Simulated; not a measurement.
# Calculated records

```xyz
2
Lattice="3.055 0.000 0.000 0.000 3.055 0.000 0.000 0.000 3.055" Properties=species:S:1:pos:R:3 pbc="T T T" subject="A hypothetical structure for ZnW" method="DFT, PBEsol, plane-wave PAW, files of the set soft_1, scalar-relativistic, no spin, cell and ions relaxed at zero pressure; PAW set soft_1 (and 1 further level or step)" program="unnamed code" settings_of_one_run="cutoff 420 eV, 8×8×8 k-mesh, Fermi-Dirac occupations, smearing width 0.05 eV, PAW set soft 1" cost="2 runs, 4 s in all on 4 threads of Arm Neoverse V1, shared host (the runs of this entry)" notes="Bands cross the Fermi level, so it is a metal or semimetal at this level. Spin-orbit coupling is left out, which can matter for elements this heavy. The runs have no spin, and magnetism wasn’t tested." space_group_relaxed="Pm-3m" conventional_cell="a = 3.055, b = 3.055, c = 3.055 Å; α = 90.0°, β = 90.0°, γ = 90.0°" volume_per_atom="14.26 Å³ (guess 15.93)"
W     1.528    1.528    1.528
Zn    0.000    0.000    0.000
```

[Logs are printed without paths, hosts, clocks, repeated set-up lines and the standing remarks that a program may print on its own settings, such as how far it seeks lower states.]

[Hosts, paths, dates, database ids (printed as entryN), source tags and the programs' standing remarks are cut or masked in the printed files.]
